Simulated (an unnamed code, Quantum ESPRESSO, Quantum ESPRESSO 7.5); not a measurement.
# STM maps of 1T-SiTe2, 1 layer

Aim: filled- and empty-state images of 1T-SiTe2, 1 layer in the Tersoff-Hamann picture.

Method: plane-wave DFT, LDA, GBRV ultrasoft pseudopotentials (geometry and cross-check by the unnamed code with PAW datasets; geometry under PBE), in Quantum ESPRESSO 7.5.

### Step 1. Set-up

The cell holds 3 atoms: 2 Te and 1 Si. Its edges and angles: a = 3.423 Å, b = 3.423 Å, c = 18.721 Å, α = 90.0°, β = 90.0°, γ = 120.0°. It derives from SiTe2. Vacuum lies along c.

This sheet is a model structure: its symmetry is held, and its stability is not tested here.

### Step 2. Relaxation with the unnamed code

The geometry comes first, from a plane-wave PAW code, so that the later runs on this slab share one structure.

File input.yaml:

```yaml
crystal:
  lattice:
    - [3.422597, 0.0, 0.0]
    - [-1.7112985, 2.9640559489, 0.0]
    - [0.0, 0.0, 18.7206452116]
  atoms:
    - { symbol: Te, position: [0.6666666667, 0.3333333333, 0.4273356986] }
    - { symbol: Si, position: [0.0, 0.0, 0.5] }
    - { symbol: Te, position: [0.3333333333, 0.6666666667, 0.5726643014] }
kpoints:
  mp_grid: { grid: [12, 12, 1] }
hamiltonian:
  xc: pbe
scf:
  occupations: { method: fermi_dirac, width: 0.05 }
  convergence: { dr2_threshold: 1.0e-08 }
relax:
  f_tol: 0.02
output:
  write_potential: true
  write_density: true
  volumetric_format: npy
```

Command:

```sh
$ dft run input.yaml --threads 2 --pin off --max-ram 4096MiB --backend cpu --events-out ev --progress --plain --runs-dir out
```

Numbers of over 12 decimals in the logs are rounded to 6 here.

What it wrote:

```text
Engine: dft, aarch64-unknown-linux-gnu
Pseudopotentials: kind: paw
Pseudopotential: Te, paw, valence charge 16, recommended cutoff 420 eV (normal), Te.paw
Pseudopotential: Si, paw, valence charge 4, recommended cutoff 420 eV (normal), Si.paw
Functional definition: PBE
  parameter kappa = 0.804
  parameter beta = 0.066725
  exchange = pbe_x(kappa = kappa, mu = beta*pi^2/3)
  correlation = pbe_c(beta = beta)
Crystal: 3 atoms, lattice volume = 189.917 Å³
Basis set: ecut = 420 eV, 3687 PW (Γ), exchange–correlation on 48×48×256 points (8 copies of the dense FFT grid, shifted against one another)
Bands: 22, of which v1, the nominal top of the filled ones, is band 18 counted from 1 (17 counted from 0)
Symmetry: 12 space group operations
Space group: P-3m1 (ITA 164), of the structure as read, at distance tolerance 5.7e-5 Å
k-points: 19 of 144
Non-local potential: Te, projectors of the file, l = 0: 2, l = 1: 2, l = 2: 2, l = 3: 2
Non-local potential: Si, projectors of the file, l = 0: 2, l = 1: 2, l = 2: 2
PAW form: soft (Blöchl's): semilocal exchange-correlation on the pseudo side does not see the compensation charge
PAW one-centre angular grid: Te, 590 points (default); XC on 64 Gauss nodes
PAW one-centre angular grid: Si, 110 points (default); XC on 64 Gauss nodes
Initial density: superposition of atomic densities (neutral atoms: chi_scale 0, normalization atom), corrected by the library's trained network
Initial wavefunctions: pseudopotential atomic-orbital guess
Functional: x = pbe(κ = 0.804, μ = 0.219515), c = pbe(β = 0.066725)
SCF iter   1: F=—  HF=-14592.694495 eV  |F-HF|=—  |Δ(HF+E_count)|=         —  Δρ=2.16e-3  dr2=4.34e-2  ethr=1.77e-3  ⟨swp⟩=9.6  Hψ=2714  notcnv=0
preconditioner: auto → LDOS  [insulator: Δε(μ)=0.356 eV  Ē_g=9.995 eV  σ=0.050 eV  W_gap=0.56  n_scr=12 (ndim 8)  ℏωp=10.8 eV  f_vac=0.641  D(μ)=1.63/eV (n_scr^D=6)  ε∞_Penn≈2.2  β→1.0]
SCF iter   2: F=—  HF=-14592.694111 eV  |F-HF|=—  |Δ(HF+E_count)|=   3.85e-4  Δρ=2.18e-3  dr2=2.69e-2  ethr=1.21e-4  ⟨swp⟩=3.6  Hψ=1142  notcnv=0
SCF iter   3: F=—  HF=-14592.688583 eV  |F-HF|=—  |Δ(HF+E_count)|=   5.53e-3  Δρ=5.37e-4  dr2=6.31e-4  ethr=7.48e-5  ⟨swp⟩=2.3  Hψ=767  notcnv=0
SCF iter   4: F=—  HF=-14592.688475 eV  |F-HF|=—  |Δ(HF+E_count)|=   1.09e-4  Δρ=1.22e-4  dr2=2.97e-5  ethr=1.75e-6  ⟨swp⟩=2.9  Hψ=855  notcnv=0
SCF iter   5: F=—  HF=-14592.688508 eV  |F-HF|=—  |Δ(HF+E_count)|=   3.32e-5  Δρ=3.65e-5  dr2=2.89e-6  ethr=8.26e-8  ⟨swp⟩=3.4  Hψ=910  notcnv=0
SCF iter   6: F=—  HF=-14592.688516 eV  |F-HF|=—  |Δ(HF+E_count)|=   7.79e-6  Δρ=1.02e-5  dr2=1.99e-7  ethr=8.03e-9  ⟨swp⟩=3.0  Hψ=855  notcnv=0
SCF iter   7: F=—  HF=-14592.688516 eV  |F-HF|=—  |Δ(HF+E_count)|=   2.16e-7  Δρ=2.02e-6  dr2=1.27e-8  ethr=5.53e-10  ⟨swp⟩=2.1  Hψ=766  notcnv=0
SCF iter   8: F=-14592.688516 eV  HF=-14592.688516 eV  |F-HF|=4.98e-10  |Δ(HF+E_count)|=  7.71e-10  Δρ=2.34e-7  dr2=7.21e-11  ethr=2.78e-11  ⟨swp⟩=10.5  Hψ=2915  notcnv=0
SCF 1 converged in 8 iterations: F = -14592.688516 eV  dr2 = 7.21e-11
  greatest PAW one-centre occupation: 0.998 electrons in one spin orbital (limit 2), on the Te atom at site 2 (counted from 0), in its partial waves of l = 2
relax step   1: F+E_penalty+E_count = -14592.68851600 eV  Δ(F+E_penalty+E_count) = +0.000e0 eV  max|allowed force component| = 6.272e0 eV/Å  Δτ_max = 0.0000 Å  (8 SCF iters, accepted)
Initial density: handed on by an earlier stage of this run
Initial wavefunctions: those handed on with the density
iter 1 solved again at ethr=2.19e-4 eV; its pass at ethr=3.10e-3 eV (dr2=7.89e-2 eV) is discarded
SCF iter   1: F=—  HF=-14594.341238 eV  |F-HF|=—  |Δ(HF+E_count)|=         —  Δρ=6.53e-3  dr2=7.94e-2  ethr=2.19e-4  ⟨swp⟩=1.8  Hψ=2376  notcnv=0
preconditioner: auto → LDOS  [metal: Δε(μ)=0.039 eV  Ē_g=9.455 eV  σ=0.050 eV  W_gap=0.19  n_scr=12 (ndim 8)  ℏωp=10.8 eV  f_vac=0.617  D(μ)=1.71/eV (n_scr^D=6)  β→1.0]
SCF iter   2: F=—  HF=-14594.322366 eV  |F-HF|=—  |Δ(HF+E_count)|=   1.89e-2  Δρ=2.35e-3  dr2=1.53e-2  ethr=2.19e-4  ⟨swp⟩=3.9  Hψ=947  notcnv=0
SCF iter   3: F=—  HF=-14594.320860 eV  |F-HF|=—  |Δ(HF+E_count)|=   1.51e-3  Δρ=1.29e-3  dr2=4.18e-3  ethr=4.24e-5  ⟨swp⟩=2.3  Hψ=842  notcnv=0
SCF iter   4: F=—  HF=-14594.319617 eV  |F-HF|=—  |Δ(HF+E_count)|=   1.24e-3  Δρ=3.62e-4  dr2=3.01e-4  ethr=1.16e-5  ⟨swp⟩=2.4  Hψ=867  notcnv=0
SCF iter   5: F=—  HF=-14594.319532 eV  |F-HF|=—  |Δ(HF+E_count)|=   8.50e-5  Δρ=1.15e-4  dr2=3.12e-5  ethr=8.37e-7  ⟨swp⟩=2.8  Hψ=807  notcnv=0
SCF iter   6: F=—  HF=-14594.319538 eV  |F-HF|=—  |Δ(HF+E_count)|=   6.19e-6  Δρ=2.52e-5  dr2=1.31e-6  ethr=8.66e-8  ⟨swp⟩=2.0  Hψ=571  notcnv=0
SCF iter   7: F=—  HF=-14594.319540 eV  |F-HF|=—  |Δ(HF+E_count)|=   1.94e-6  Δρ=4.81e-6  dr2=4.10e-8  ethr=3.64e-9  ⟨swp⟩=2.0  Hψ=763  notcnv=0
SCF iter   8: F=-14594.319540 eV  HF=-14594.319540 eV  |F-HF|=1.26e-9  |Δ(HF+E_count)|=   3.34e-8  Δρ=1.04e-6  dr2=2.50e-9  ethr=2.78e-11  ⟨swp⟩=10.0  Hψ=2819  notcnv=0
SCF 2 converged in 8 iterations: F = -14594.319540 eV  dr2 = 2.50e-9
relax step   2: F+E_penalty+E_count = -14594.31953978 eV  Δ(F+E_penalty+E_count) = -1.631e0 eV  max|allowed force component| = 2.293e0 eV/Å  Δτ_max = 0.1950 Å  (8 SCF iters, accepted)
SCF iter   1: F=—  HF=-14594.711786 eV  |F-HF|=—  |Δ(HF+E_count)|=         —  Δρ=4.19e-3  dr2=4.60e-2  ethr=1.06e-3  ⟨swp⟩=5.6  Hψ=1627  notcnv=0
preconditioner: auto → LDOS  [metal: Δε(μ)=0.047 eV  Ē_g=8.986 eV  σ=0.050 eV  W_gap=0.23  n_scr=12 (ndim 8)  ℏωp=10.8 eV  f_vac=0.604  D(μ)=2.35/eV (n_scr^D=8)  β→1.0]
SCF iter   2: F=—  HF=-14594.705310 eV  |F-HF|=—  |Δ(HF+E_count)|=   6.48e-3  Δρ=1.11e-3  dr2=3.05e-3  ethr=1.28e-4  ⟨swp⟩=2.9  Hψ=783  notcnv=0
SCF iter   3: F=—  HF=-14594.705472 eV  |F-HF|=—  |Δ(HF+E_count)|=   1.61e-4  Δρ=5.19e-4  dr2=1.43e-3  ethr=8.47e-6  ⟨swp⟩=2.0  Hψ=817  notcnv=0
SCF iter   4: F=—  HF=-14594.705148 eV  |F-HF|=—  |Δ(HF+E_count)|=   3.24e-4  Δρ=2.16e-4  dr2=8.57e-5  ethr=3.96e-6  ⟨swp⟩=2.0  Hψ=787  notcnv=0
SCF iter   5: F=—  HF=-14594.705146 eV  |F-HF|=—  |Δ(HF+E_count)|=   2.50e-6  Δρ=6.21e-5  dr2=2.23e-5  ethr=2.38e-7  ⟨swp⟩=2.5  Hψ=791  notcnv=0
SCF iter   6: F=—  HF=-14594.705146 eV  |F-HF|=—  |Δ(HF+E_count)|=   6.29e-7  Δρ=1.22e-5  dr2=5.75e-7  ethr=6.20e-8  ⟨swp⟩=3.0  Hψ=859  notcnv=0
SCF iter   7: F=—  HF=-14594.705146 eV  |F-HF|=—  |Δ(HF+E_count)|=   4.07e-7  Δρ=2.80e-6  dr2=3.53e-8  ethr=1.60e-9  ⟨swp⟩=3.0  Hψ=823  notcnv=0
SCF iter   8: F=-14594.705146 eV  HF=-14594.705146 eV  |F-HF|=1.41e-9  |Δ(HF+E_count)|=   4.01e-8  Δρ=5.03e-7  dr2=8.53e-10  ethr=2.78e-11  ⟨swp⟩=9.7  Hψ=2678  notcnv=0
SCF 3 converged in 8 iterations: F = -14594.705146 eV  dr2 = 8.53e-10
relax step   3: F+E_penalty+E_count = -14594.70514591 eV  Δ(F+E_penalty+E_count) = -3.856e-1 eV  max|allowed force component| = 8.635e-1 eV/Å  Δτ_max = 0.1353 Å  (8 SCF iters, accepted)
[...]
relax step   4: F+E_penalty+E_count = -14594.80270615 eV  Δ(F+E_penalty+E_count) = -9.756e-2 eV  max|allowed force component| = 1.790e-1 eV/Å  Δτ_max = 0.1013 Å  (8 SCF iters, accepted)
SCF iter   1: F=—  HF=-14594.808996 eV  |F-HF|=—  |Δ(HF+E_count)|=         —  Δρ=9.18e-4  dr2=2.17e-3  ethr=1.46e-4  ⟨swp⟩=4.3  Hψ=1191  notcnv=0
preconditioner: auto → LDOS  [metal: Δε(μ)=0.023 eV  Ē_g=8.566 eV  σ=0.050 eV  W_gap=0.11  n_scr=12 (ndim 8)  ℏωp=10.8 eV  f_vac=0.592  D(μ)=3.08/eV (n_scr^D=10)  β→1.0]
SCF iter   2: F=—  HF=-14594.808736 eV  |F-HF|=—  |Δ(HF+E_count)|=   2.60e-4  Δρ=2.33e-4  dr2=2.40e-4  ethr=6.02e-6  ⟨swp⟩=2.1  Hψ=699  notcnv=0
SCF iter   3: F=—  HF=-14594.808744 eV  |F-HF|=—  |Δ(HF+E_count)|=   8.17e-6  Δρ=1.16e-4  dr2=6.34e-5  ethr=6.67e-7  ⟨swp⟩=2.0  Hψ=725  notcnv=0
SCF iter   4: F=—  HF=-14594.808755 eV  |F-HF|=—  |Δ(HF+E_count)|=   1.13e-5  Δρ=5.16e-5  dr2=4.78e-6  ethr=1.76e-7  ⟨swp⟩=2.0  Hψ=779  notcnv=0
SCF iter   5: F=—  HF=-14594.808754 eV  |F-HF|=—  |Δ(HF+E_count)|=   1.64e-6  Δρ=1.07e-5  dr2=6.00e-7  ethr=1.33e-8  ⟨swp⟩=2.0  Hψ=777  notcnv=0
SCF iter   6: F=—  HF=-14594.808754 eV  |F-HF|=—  |Δ(HF+E_count)|=   6.53e-8  Δρ=2.00e-6  dr2=1.47e-8  ethr=1.67e-9  ⟨swp⟩=3.0  Hψ=866  notcnv=0
SCF iter   7: F=-14594.808754 eV  HF=-14594.808754 eV  |F-HF|=2.61e-9  |Δ(HF+E_count)|=   3.88e-8  Δρ=4.22e-7  dr2=1.26e-9  ethr=2.78e-11  ⟨swp⟩=9.1  Hψ=2378  notcnv=0
SCF 5 converged in 7 iterations: F = -14594.808754 eV  dr2 = 1.26e-9
relax step   5: F+E_penalty+E_count = -14594.80875393 eV  Δ(F+E_penalty+E_count) = -6.048e-3 eV  max|allowed force component| = 3.240e-4 eV/Å  Δτ_max = 0.0347 Å  (7 SCF iters, accepted)
NSCF: frozen V_eff on 19 k-points
the band table was solved once a step of the walk had ended and its energy, with any forces and stress, was formed, with the checks that follow a solve (2487 applications of the Hamiltonian). They found nothing against the state; the energy, forces and stress were not computed again (output.eigenvalues in the input reference)
SCF converged after 7 iterations
Free energy (F): -14594.808754 eV
Harris-Foulkes:  -14594.808754 eV  (|F-HF|=2.61e-9)
Internal energy: -14594.786001 eV  (E = F + TS)
E sigma→0 (E₀):  -14594.797377 eV
Entropy (-TS):   -0.022753 eV (-7.584 meV/atom)
Fermi energy:    1.727420 eV
--- Per-component energies (eV) ---
  E_band       = -774.844695
  E_kinetic    = 405.913684
  E_local      = -18407.635857  (includes V_loc(G=0)·N_el)
  E_nonlocal   = -594.352480
  E_hartree    = 9420.585971
  E_xc         = -306.100723
  E_vxc        = -258.078928  (∫ρ·V_xc dr)
  E_paw        = -9836.970041  (= ΣΔE_a)
  E_vpaw       = -761.866617  (= ΣTr[D̂ρ^β])
  E_aug_tail   = -0.000362  (compensation charges beyond the density's cutoff)
  E_ewald      = 4723.773806
  E_smearing   = -0.022753  (= −TS)
  E_closure    = 0.000000  (closes the sum)
  Σ components = -14594.808754   (vs F -14594.808754, Δ=0.00e0)
--- Forces (eV/Å), atoms counted from 1 ---
  atom   1  Te     0.00000000     0.00000000    -0.00032397
  atom   2  Si     0.00000000     0.00000000     0.00000000
  atom   3  Te    -0.00000000     0.00000000     0.00032397
  max |Σ_I F_I| component: 0.00e0 eV/Å
--- Band table (eV; the first three rows and the last of 19) ---
  k-point 0: bands = [... 14 lower, 2.4931, 2.4931, 2.9781, 2.9781, 3.0312, 5.1648, 5.5963, 5.7665]
  k-point 1: bands = [... 14 lower, 1.2750, 2.0074, 2.2388, 3.0333, 3.3037, 5.1865, 5.3179, 5.8083]
  k-point 2: bands = [... 14 lower, -0.6052, 0.6906, 1.2664, 2.7172, 3.4040, 4.3527, 5.6052, 6.1540]
  k-point 18: bands = [... 14 lower, -3.5177, -3.5177, -0.7822, -0.7822, 0.9588, 4.4639, 4.4639, 5.1037]
--- Relaxed structure (5 steps of the walk, 5 accepted, 0 SCFs on fresh bases) ---
  F+E_penalty+E_count = -14594.80875393 eV   max|allowed force component| = 3.240e-4 eV/Å
  atoms:
    - { symbol: Te, position: [0.666667, 0.333333, 0.402428] }
    - { symbol: Si, position: [0, 0, 0.500000] }
    - { symbol: Te, position: [0.333333, 0.666667, 0.597572] }
```

Elapsed: 8 s, on 2 threads of Arm Neoverse V2, shared host; peak memory 0.44 GiB; 16 s of CPU time.

The steps of the relaxation:

| step | energy less that of the first step (eV) | largest force component (eV/Å) |
| --- | --- | --- |
| 1 | 0.0000 | 6.2715 |
| 2 | -1.6310 | 2.2930 |
| 3 | -2.0166 | 0.8635 |
| 4 | -2.1142 | 0.1790 |
| 5 | -2.1202 | 0.0003 |

The atoms that moved most (Å):

| atom | dx | dy | dz | length |
| --- | --- | --- | --- | --- |
| Te1 | 0.000 | 0.000 | -0.466 | 0.466 |
| Te3 | 0.000 | 0.000 | 0.466 | 0.466 |

Final coordinates:

```xyz
3
Lattice="3.4226 0.0000 0.0000 -1.7113 2.9641 0.0000 0.0000 0.0000 18.7206" Properties=species:S:1:pos:R:3
Te    1.7113    0.9880    7.5337
Si    0.0000    0.0000    9.3603
Te    0.0000    1.9760   11.1869
```

The relaxation lowers the energy by 707 meV an atom.

Read from the output:

```
free energy             : -14594.8088 eV
energy at zero smearing : -14594.7974 eV
smearing term TS        : 0.02275 eV
Fermi energy            : 1.727 eV
symmetry operations     : 12
```

(Continued in part 2 of 4.)

[Logs are printed without paths, hosts, clocks, repeated set-up lines and the standing remarks that a program may print on its own settings, such as how far it seeks lower states.]

[Hosts, paths, dates, database ids (printed as entryN), source tags and the programs' standing remarks are cut or masked in the printed files.]

[Maps of the electrostatic potential energy from the unnamed code leave out the sawtooth potential of an applied field or a dipole correction, so their vacuum need not be flat; planar profiles and work functions include it.]
